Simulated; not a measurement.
# Simulated STM of Cu(110)-(2x1)-Pb, longbridge site

Wanted: filled- and empty-state images of Cu(110)-(2x1)-Pb, longbridge site.

Program: an electronic-structure code. Level of theory: plane-wave DFT, PBE, built-in PAW, in the first sound run; inputs show where later runs differ. Results are calculated unless marked as measured.

### 1. Set-up

The cell holds 11 atoms: 10 Cu and 1 Pb. Its edges and angles: a = 3.610 Å, b = 5.105 Å, c = 24.292 Å, α = 90.0°, β = 90.0°, γ = 90.0°. Vacuum lies along c.

### 2. Relaxation

The structure is relaxed first, because levels and dipoles at a surface follow the positions of the outer atoms.

Input file input.yaml:

```yaml
crystal:
  lattice:
    - [3.61, 0.0, 0.0]
    - [0.0, 5.1053109602, 0.0]
    - [0.0, 0.0, 24.2915202365]
  atoms:
    - { symbol: Cu, position: [0.0, 0.0, 0.349916346] }
    - { symbol: Cu, position: [0.0, 0.5, 0.349916346] }
    - { symbol: Cu, position: [0.5, 0.25, 0.4024584565] }
    - { symbol: Cu, position: [0.5, 0.75, 0.4024584565] }
    - { symbol: Cu, position: [0.0, 0.0, 0.455000567] }
    - { symbol: Cu, position: [0.0, 0.5, 0.455000567] }
    - { symbol: Cu, position: [0.5, 0.25, 0.5075426774] }
    - { symbol: Cu, position: [0.5, 0.75, 0.5075426774] }
    - { symbol: Cu, position: [0.0, 0.0, 0.5600847879] }
    - { symbol: Cu, position: [0.0, 0.5, 0.5600847879] }
    - { symbol: Pb, position: [0.5, 0.0, 0.650083654] }
kpoints:
  mp_grid: { grid: [8, 6, 1] }
hamiltonian:
  xc: pbe
scf:
  occupations: { method: fermi_dirac, width: 0.1 }
  convergence: { dr2_threshold: 1.0e-08 }
efield:
  axis: 3
  dipole_correction: true
  ramp_position: 0.97
  ramp_width: 0.06
relax:
  f_tol: 0.015
  max_steps: 90
  constraints: [{ sites: [0, 1, 2, 3] }]
output:
  write_potential: true
  write_density: true
  volumetric_format: npy
```

The run is started by

```
$ dft run input.yaml --threads 4 --pin off --max-ram 6144MiB --backend cpu --events-out ev --progress --plain --runs-dir out
```

Numbers of over 12 decimals in the logs are rounded to 6 here.

The log of the run:

```text
Engine: dft, aarch64-unknown-linux-gnu
Pseudopotentials: kind: paw
Pseudopotential: Cu, paw, valence charge 19, recommended cutoff 420 eV (normal), Cu.paw
Pseudopotential: Pb, paw, valence charge 14, recommended cutoff 420 eV (normal), Pb.paw
Functional definition: PBE
  parameter kappa = 0.804
  parameter beta = 0.066725
  exchange = pbe_x(kappa = kappa, mu = beta*pi^2/3)
  correlation = pbe_c(beta = beta)
Crystal: 11 atoms, lattice volume = 447.697 Å³
Basis set: ecut = 420 eV, 8725 PW (Γ), exchange–correlation on 50×72×360 points (8 copies of the dense FFT grid, shifted against one another)
Bands: 123, of which v1, the nominal top of the filled ones, is band 102 counted from 1 (101 counted from 0)
Symmetry: 4 space group operations
Space group: Pmm2 (ITA 25), of the structure as read, at distance tolerance 7.6e-5 Å
k-points: 20 of 48
Non-local potential: Cu, projectors of the file, l = 0: 3, l = 1: 2, l = 2: 3, l = 3: 1
Non-local potential: Pb, projectors of the file, l = 0: 2, l = 1: 2, l = 2: 2, l = 3: 2
PAW form: soft (Blöchl's): semilocal exchange-correlation on the pseudo side does not see the compensation charge
PAW one-centre angular grid: Cu, 590 points (default); XC on 64 Gauss nodes
PAW one-centre angular grid: Pb, 590 points (default); XC on 64 Gauss nodes
Initial density: superposition of atomic densities (neutral atoms: chi_scale 0, normalization atom), corrected by the library's trained network
Initial wavefunctions: pseudopotential atomic-orbital guess
Functional: x = pbe(κ = 0.804, μ = 0.219515), c = pbe(β = 0.066725)
SCF iter   1: F=—  HF=-78154.815321 eV  |F-HF|=—  |Δ(HF+E_count)|=         —  Δρ=1.72e-3  dr2=2.60e-2  ethr=1.77e-3  p=0.063 e·Å  D=2.54e-2 V/Å  ΔV_dip=-0.62 eV  dr2_dipole=9.20e-5  V_vac-E_F(+/−)=3.61/4.23 eV  ⟨swp⟩=7.8  Hψ=10570  notcnv=0  defer=98
efield: sawtooth ramp at fractional position 0.9700 (set: `efield.ramp_position`, or a place that a band, a saddle search or an elastic batch's reference lends), width 0.0600; the density the first Hamiltonian is built on has a dipole p = 0.063 e·Å; the dipole correction subtracts the counter field D = 2.54e-2 V/Å, which shifts the + side's vacuum level by -0.62 eV against the − side's; the planar-averaged density in the ramp window peaks in size at 7.9e-6 e/Å³
preconditioner: auto → LDOS  [metal: Δε(μ)=0.049 eV  Ē_g=8.494 eV  σ=0.100 eV  W_gap=0.12  n_scr=110 (ndim 8)  ℏωp=19.5 eV  f_vac=0.607  D(μ)=5.23/eV (n_scr^D=20)  β→1.0]
SCF iter   2: F=—  HF=-78154.838663 eV  |F-HF|=—  |Δ(HF+E_count)|=   2.33e-2  Δρ=3.49e-3  dr2=3.30e-2  ethr=1.27e-5  p=0.063 e·Å  D=2.56e-2 V/Å  ΔV_dip=-0.62 eV  dr2_dipole=7.48e-5  V_vac-E_F(+/−)=3.60/4.22 eV  ⟨swp⟩=3.0  Hψ=5564  notcnv=0  defer=191
SCF iter   3: F=—  HF=-78154.837065 eV  |F-HF|=—  |Δ(HF+E_count)|=   1.60e-3  Δρ=2.88e-3  dr2=2.18e-2  ethr=1.27e-5  p=0.064 e·Å  D=2.60e-2 V/Å  ΔV_dip=-0.63 eV  dr2_dipole=3.60e-4  V_vac-E_F(+/−)=3.60/4.23 eV  ⟨swp⟩=2.0  Hψ=4467  notcnv=0  defer=191
SCF iter   4: F=—  HF=-78154.832417 eV  |F-HF|=—  |Δ(HF+E_count)|=   4.65e-3  Δρ=6.89e-4  dr2=1.34e-3  ethr=1.07e-5  p=0.064 e·Å  D=2.60e-2 V/Å  ΔV_dip=-0.63 eV  dr2_dipole=1.71e-5  V_vac-E_F(+/−)=3.59/4.22 eV  ⟨swp⟩=2.0  Hψ=3150  notcnv=0  defer=191
SCF iter   5: F=—  HF=-78154.832330 eV  |F-HF|=—  |Δ(HF+E_count)|=   8.72e-5  Δρ=5.78e-4  dr2=8.70e-4  ethr=6.57e-7  p=0.065 e·Å  D=2.63e-2 V/Å  ΔV_dip=-0.64 eV  dr2_dipole=3.46e-6  V_vac-E_F(+/−)=3.59/4.22 eV  ⟨swp⟩=2.2  Hψ=4344  notcnv=0  defer=191
SCF iter   6: F=—  HF=-78154.832173 eV  |F-HF|=—  |Δ(HF+E_count)|=   1.56e-4  Δρ=7.18e-5  dr2=1.57e-5  ethr=4.27e-7  p=0.065 e·Å  D=2.63e-2 V/Å  ΔV_dip=-0.64 eV  dr2_dipole=3.81e-8  V_vac-E_F(+/−)=3.59/4.22 eV  ⟨swp⟩=2.0  Hψ=3323  notcnv=0  defer=191
SCF iter   7: F=—  HF=-78154.832206 eV  |F-HF|=—  |Δ(HF+E_count)|=   3.24e-5  Δρ=7.66e-5  dr2=1.70e-5  ethr=7.71e-9  p=0.065 e·Å  D=2.63e-2 V/Å  ΔV_dip=-0.64 eV  dr2_dipole=5.51e-7  V_vac-E_F(+/−)=3.59/4.23 eV  ⟨swp⟩=3.0  Hψ=5038  notcnv=0  defer=185
SCF iter   8: F=—  HF=-78154.832206 eV  |F-HF|=—  |Δ(HF+E_count)|=   1.25e-7  Δρ=2.22e-5  dr2=1.88e-6  ethr=7.71e-9  p=0.065 e·Å  D=2.63e-2 V/Å  ΔV_dip=-0.64 eV  dr2_dipole=8.75e-8  V_vac-E_F(+/−)=3.59/4.23 eV  ⟨swp⟩=2.0  Hψ=3279  notcnv=0  defer=185
SCF iter   9: F=—  HF=-78154.832206 eV  |F-HF|=—  |Δ(HF+E_count)|=   5.54e-7  Δρ=8.58e-6  dr2=2.16e-7  ethr=9.21e-10  p=0.065 e·Å  D=2.64e-2 V/Å  ΔV_dip=-0.64 eV  dr2_dipole=6.24e-9  V_vac-E_F(+/−)=3.59/4.23 eV  ⟨swp⟩=2.0  Hψ=3427  notcnv=0  defer=185
SCF iter  10: F=—  HF=-78154.832206 eV  |F-HF|=—  |Δ(HF+E_count)|=   1.42e-7  Δρ=5.71e-6  dr2=1.08e-7  ethr=1.06e-10  p=0.065 e·Å  D=2.64e-2 V/Å  ΔV_dip=-0.64 eV  dr2_dipole=1.60e-9  V_vac-E_F(+/−)=3.59/4.23 eV  ⟨swp⟩=2.0  Hψ=4259  notcnv=0  defer=183
SCF iter  11: F=—  HF=-78154.832206 eV  |F-HF|=—  |Δ(HF+E_count)|=   6.88e-8  Δρ=2.44e-6  dr2=2.39e-8  ethr=5.30e-11  p=0.065 e·Å  D=2.64e-2 V/Å  ΔV_dip=-0.64 eV  dr2_dipole=2.10e-10  V_vac-E_F(+/−)=3.59/4.23 eV  ⟨swp⟩=2.0  Hψ=3303  notcnv=0  defer=183
SCF iter  12: F=—  HF=-78154.832206 eV  |F-HF|=—  |Δ(HF+E_count)|=   5.02e-8  Δρ=1.98e-6  dr2=1.23e-8  ethr=4.90e-12  p=0.065 e·Å  D=2.64e-2 V/Å  ΔV_dip=-0.64 eV  dr2_dipole=8.23e-11  V_vac-E_F(+/−)=3.59/4.23 eV  ⟨swp⟩=9.2  Hψ=15775  notcnv=0
SCF iter  13: F=-78154.832206 eV  HF=-78154.832206 eV  |F-HF|=3.65e-9  |Δ(HF+E_count)|=   3.93e-9  Δρ=5.49e-7  dr2=1.61e-9  ethr=4.90e-12  p=0.065 e·Å  D=2.64e-2 V/Å  ΔV_dip=-0.64 eV  dr2_dipole=1.21e-10  V_vac-E_F(+/−)=3.59/4.23 eV  ⟨swp⟩=8.2  Hψ=14564  notcnv=0
SCF 1 converged in 13 iterations: F = -78154.832206 eV  dr2 = 1.61e-9
  greatest PAW one-centre occupation: 1.000 electrons in one spin orbital (limit 2), on the Cu atom at site 1 (counted from 0), in its partial waves of l = 0
relax step   1: F+E_penalty+E_count = -78154.83220645 eV  Δ(F+E_penalty+E_count) = +0.000e0 eV  max|allowed force component| = 9.468e-1 eV/Å  Δτ_max = 0.0000 Å  (13 SCF iters, accepted)
Initial density: handed on by an earlier stage of this run
Initial wavefunctions: those handed on with the density
iter 1 solved again at ethr=2.59e-5 eV; its pass at ethr=3.10e-3 eV (dr2=5.28e-2 eV) is discarded
SCF iter   1: F=—  HF=-78155.002265 eV  |F-HF|=—  |Δ(HF+E_count)|=         —  Δρ=2.99e-3  dr2=5.28e-2  ethr=2.59e-5  p=0.065 e·Å  D=2.64e-2 V/Å  ΔV_dip=-0.64 eV  dr2_dipole=1.25e-2  V_vac-E_F(+/−)=3.59/4.23 eV  ⟨swp⟩=2.0  Hψ=10768  notcnv=0  defer=130
[...]
SCF 3 converged in 11 iterations: F = -78155.059789 eV  dr2 = 5.13e-9
relax step   3: F+E_penalty+E_count = -78155.05978920 eV  Δ(F+E_penalty+E_count) = -6.587e-2 eV  max|allowed force component| = 2.926e-1 eV/Å  Δτ_max = 0.1963 Å  (11 SCF iters, accepted)
[...]
relax step   4: F+E_penalty+E_count = -78155.06627439 eV  Δ(F+E_penalty+E_count) = -6.485e-3 eV  max|allowed force component| = 1.263e-1 eV/Å  Δτ_max = 0.0655 Å  (11 SCF iters, accepted)
SCF iter   1: F=—  HF=-78155.070077 eV  |F-HF|=—  |Δ(HF+E_count)|=         —  Δρ=1.04e-3  dr2=2.72e-3  ethr=1.25e-5  p=0.047 e·Å  D=1.92e-2 V/Å  ΔV_dip=-0.47 eV  dr2_dipole=2.53e-4  V_vac-E_F(+/−)=3.70/4.17 eV  ⟨swp⟩=3.1  Hψ=4682  notcnv=0  defer=196
efield: sawtooth ramp at fractional position 0.9700 (set: `efield.ramp_position`, or a place that a band, a saddle search or an elastic batch's reference lends), width 0.0600; the density the first Hamiltonian is built on has a dipole p = 0.047 e·Å; the dipole correction subtracts the counter field D = 1.92e-2 V/Å, which shifts the + side's vacuum level by -0.47 eV against the − side's; the planar-averaged density in the ramp window peaks in size at 3.1e-6 e/Å³
preconditioner: auto → LDOS  [metal: Δε(μ)=0.032 eV  Ē_g=8.644 eV  σ=0.100 eV  W_gap=0.08  n_scr=110 (ndim 8)  ℏωp=19.5 eV  f_vac=0.618  D(μ)=3.94/eV (n_scr^D=14)  β→1.0]
SCF iter   2: F=—  HF=-78155.069172 eV  |F-HF|=—  |Δ(HF+E_count)|=   9.05e-4  Δρ=4.98e-4  dr2=8.88e-4  ethr=1.33e-6  p=0.049 e·Å  D=1.99e-2 V/Å  ΔV_dip=-0.48 eV  dr2_dipole=3.04e-5  V_vac-E_F(+/−)=3.70/4.18 eV  ⟨swp⟩=2.0  Hψ=4719  notcnv=0  defer=190
SCF iter   3: F=—  HF=-78155.069188 eV  |F-HF|=—  |Δ(HF+E_count)|=   1.63e-5  Δρ=6.50e-4  dr2=1.12e-3  ethr=4.35e-7  p=0.048 e·Å  D=1.96e-2 V/Å  ΔV_dip=-0.48 eV  dr2_dipole=3.15e-6  V_vac-E_F(+/−)=3.70/4.17 eV  ⟨swp⟩=2.0  Hψ=4356  notcnv=0  defer=190
SCF iter   4: F=—  HF=-78155.068988 eV  |F-HF|=—  |Δ(HF+E_count)|=   2.00e-4  Δρ=1.85e-4  dr2=9.67e-5  ethr=4.35e-7  p=0.048 e·Å  D=1.96e-2 V/Å  ΔV_dip=-0.47 eV  dr2_dipole=1.17e-6  V_vac-E_F(+/−)=3.70/4.17 eV  ⟨swp⟩=2.0  Hψ=3226  notcnv=0  defer=190
SCF iter   5: F=—  HF=-78155.068957 eV  |F-HF|=—  |Δ(HF+E_count)|=   3.13e-5  Δρ=8.88e-5  dr2=2.07e-5  ethr=4.74e-8  p=0.048 e·Å  D=1.96e-2 V/Å  ΔV_dip=-0.48 eV  dr2_dipole=9.65e-13  V_vac-E_F(+/−)=3.70/4.17 eV  ⟨swp⟩=2.0  Hψ=3686  notcnv=0  defer=190
SCF iter   6: F=—  HF=-78155.068948 eV  |F-HF|=—  |Δ(HF+E_count)|=   8.78e-6  Δρ=1.76e-5  dr2=7.61e-7  ethr=1.01e-8  p=0.048 e·Å  D=1.96e-2 V/Å  ΔV_dip=-0.48 eV  dr2_dipole=1.66e-12  V_vac-E_F(+/−)=3.70/4.17 eV  ⟨swp⟩=2.0  Hψ=3309  notcnv=0  defer=190
SCF iter   7: F=—  HF=-78155.068966 eV  |F-HF|=—  |Δ(HF+E_count)|=   1.77e-5  Δρ=1.12e-5  dr2=3.76e-7  ethr=3.73e-10  p=0.048 e·Å  D=1.96e-2 V/Å  ΔV_dip=-0.48 eV  dr2_dipole=5.43e-9  V_vac-E_F(+/−)=3.70/4.17 eV  ⟨swp⟩=2.8  Hψ=4490  notcnv=0  defer=190
SCF iter   8: F=—  HF=-78155.068966 eV  |F-HF|=—  |Δ(HF+E_count)|=   1.40e-7  Δρ=5.12e-6  dr2=8.28e-8  ethr=1.84e-10  p=0.048 e·Å  D=1.96e-2 V/Å  ΔV_dip=-0.48 eV  dr2_dipole=2.78e-10  V_vac-E_F(+/−)=3.70/4.17 eV  ⟨swp⟩=2.0  Hψ=3319  notcnv=0  defer=190
SCF iter   9: F=-78155.068966 eV  HF=-78155.068966 eV  |F-HF|=1.98e-8  |Δ(HF+E_count)|=   1.99e-8  Δρ=1.51e-6  dr2=8.20e-9  ethr=4.90e-12  p=0.048 e·Å  D=1.96e-2 V/Å  ΔV_dip=-0.48 eV  dr2_dipole=8.48e-13  V_vac-E_F(+/−)=3.70/4.17 eV  ⟨swp⟩=8.0  Hψ=17015  notcnv=0
SCF 5 converged in 9 iterations: F = -78155.068966 eV  dr2 = 8.20e-9
relax step   5: F+E_penalty+E_count = -78155.06896614 eV  Δ(F+E_penalty+E_count) = -2.692e-3 eV  max|allowed force component| = 5.750e-3 eV/Å  Δτ_max = 0.0151 Å  (9 SCF iters, accepted)
NSCF: frozen V_eff on 20 k-points
the band table was solved once a step of the walk had ended and its energy, with any forces and stress, was formed, with the checks that follow a solve (13089 applications of the Hamiltonian). They found nothing against the state; the energy, forces and stress were not computed again (output.eigenvalues in the input reference)
WARN: The output density's exchange-correlation potential varies sharply where the density is thin. Do not read a vacuum level from v_tot or v_xc, or from such a field of the output density. On a cell that repeats whose density bears no net charge and no dipole along the vacuum's axis use v_es (v_loc + v_h of the components); under efield.dipole_correction with no amplitude use v_es + v_field, which holds any externa [...]
SCF converged after 9 iterations
Free energy (F): -78155.068966 eV
Harris-Foulkes:  -78155.068966 eV  (|F-HF|=1.98e-8)
Internal energy: -78154.939434 eV  (E = F + TS)
E sigma→0 (E₀):  -78155.004200 eV
Entropy (-TS):   -0.129532 eV (-11.776 meV/atom)
Fermi energy:    2.557598 eV
Dipole field:    D = 0.019592 V/Å  (p = 0.048474 e·Å, saw-weighted, corrected)
Work function:   Φ+ = 3.6979 eV   Φ− = 4.1738 eV
Levels:          The Fermi level and band energies are counted from a zero that moves with the ramp; work functions are not
--- Per-component energies (eV) ---
  E_band       = -6421.103413
  E_kinetic    = 3284.473395
  E_local      = -456224.960282  (includes V_loc(G=0)·N_el)
  E_nonlocal   = 4263.773420
  E_hartree    = 224206.063987
  E_xc         = -1108.718918
  E_vxc        = -1277.677426  (∫ρ·V_xc dr)
  E_paw        = -27049.914426  (= ΣΔE_a)
  E_vpaw       = -4882.021202  (= ΣTr[D̂ρ^β])
  E_aug_tail   = 0.002786  (compensation charges beyond the density's cutoff)
  E_efield     = 0.000475  (sawtooth field / dipole correction)
  E_vefield    = 3.197197  (∫n·V_field dr)
  E_ewald      = 174474.340128
  E_smearing   = -0.129532  (= −TS)
  E_closure    = 0.000000  (closes the sum)
  Σ components = -78155.068966   (vs F -78155.068966, Δ=0.00e0)
--- Forces (eV/Å), atoms counted from 1 ---
  atom   1  Cu     0.00000000     0.00000000     0.25324406
  atom   2  Cu     0.00000000     0.00000000     0.39664823
  atom   3  Cu    -0.00000000     0.08045659    -0.32792256
  atom   4  Cu    -0.00000000    -0.08045659    -0.32792256
  atom   5  Cu    -0.00000000     0.00000000    -0.00078876
  atom   6  Cu     0.00000000     0.00000000     0.00575046
  atom   7  Cu    -0.00000000     0.00227983     0.00082076
  atom   8  Cu     0.00000000    -0.00227983     0.00082076
  atom   9  Cu     0.00000000     0.00000000     0.00425270
  atom  10  Cu    -0.00000000     0.00000000    -0.00183302
  atom  11  Pb    -0.00000000     0.00000000    -0.00303657
  max |Σ_I F_I| component: 3.35e-5 eV/Å
--- Band table (eV; the first three rows and the last of 20) ---
  k-point 0: bands = [... 98 lower, 1.2641, 2.0288, 2.4660, 2.6517, 2.8146, 3.0867, 3.8835, 4.3248, ... 17 higher]
  k-point 1: bands = [... 98 lower, 1.2459, 1.3874, 1.5609, 2.4859, 2.8956, 3.9627, 4.4367, 4.8170, ... 17 higher]
  k-point 2: bands = [... 98 lower, 1.0683, 1.0926, 1.3256, 1.7405, 3.0068, 3.7948, 5.3905, 5.9359, ... 17 higher]
  k-point 19: bands = [... 98 lower, 1.3994, 1.4438, 1.6374, 2.2371, 2.4700, 2.5674, 2.7306, 3.7967, ... 17 higher]
--- Relaxed structure (5 steps of the walk, 5 accepted, 0 SCFs on fresh bases) ---
  F+E_penalty+E_count = -78155.06896614 eV   max|allowed force component| = 5.750e-3 eV/Å
  atoms:
    - { symbol: Cu, position: [0.0, 0.0, 0.349916] }
    - { symbol: Cu, position: [0.0, 0.5, 0.349916] }
    - { symbol: Cu, position: [0.5, 0.25, 0.402458] }
    - { symbol: Cu, position: [0.5, 0.750000, 0.402458] }
    - { symbol: Cu, position: [-2.4359027140733836e-18, 0.0, 0.452827] }
    - { symbol: Cu, position: [8.814968847258802e-19, 0.5, 0.455787] }
    - { symbol: Cu, position: [0.5, 0.254127, 0.508903] }
    - { symbol: Cu, position: [0.5, 0.745873, 0.508903] }
    - { symbol: Cu, position: [-7.216183389093487e-18, 0.0, 0.553645] }
    - { symbol: Cu, position: [3.969798963711245e-18, 0.5, 0.563627] }
    - { symbol: Pb, position: [0.5, 0.0, 0.633127] }
```

Wall time 3.2 min (4 threads of Arm Neoverse V2, shared host); peak memory 1.8 GiB.

Relaxation path:

| step | energy less that of the first step (eV) | largest force component (eV/Å) |
| --- | --- | --- |
| 1 | 0.0000 | 0.9468 |
| 2 | -0.1617 | 0.5138 |
| 3 | -0.2276 | 0.2926 |
| 4 | -0.2341 | 0.1263 |
| 5 | -0.2368 | 0.0057 |

The run keeps the 4 symmetry operations that it works with, so distortions that break them were not tested.

The atoms that moved most (Å):

| atom | dx | dy | dz | length |
| --- | --- | --- | --- | --- |
| Pb11 | 0.000 | 0.000 | -0.412 | 0.412 |
| Cu9 | 0.000 | 0.000 | -0.156 | 0.156 |
| Cu10 | 0.000 | 0.000 | 0.086 | 0.086 |
| Cu5 | 0.000 | 0.000 | -0.053 | 0.053 |
| Cu8 | 0.000 | -0.021 | 0.033 | 0.039 |
| Cu7 | 0.000 | 0.021 | 0.033 | 0.039 |
| Cu6 | 0.000 | 0.000 | 0.019 | 0.019 |

This step gave:

```yaml
energy_at_zero_smearing: -78155.0042 eV
work_function_upper_face: 3.698 eV
work_function_lower_face: 4.174 eV
dipole_along_the_normal: 0.04847 e·Å
step_between_the_vacuum_levels: -0.4759 eV
```

The relaxation took 5 steps and lowered the energy by 0.24 eV; the largest force on the free atoms ends at 0.0057 eV/Å.

The work function of the upper face is 3.70 eV.

(Continued in part 2 of 3.)

[Logs are printed without paths, hosts, clocks, repeated set-up lines and the standing remarks that a program may print on its own settings, such as how far it seeks lower states.]

[Hosts, paths, dates, database ids (printed as entryN), source tags and the programs' standing remarks are cut or masked in the printed files.]
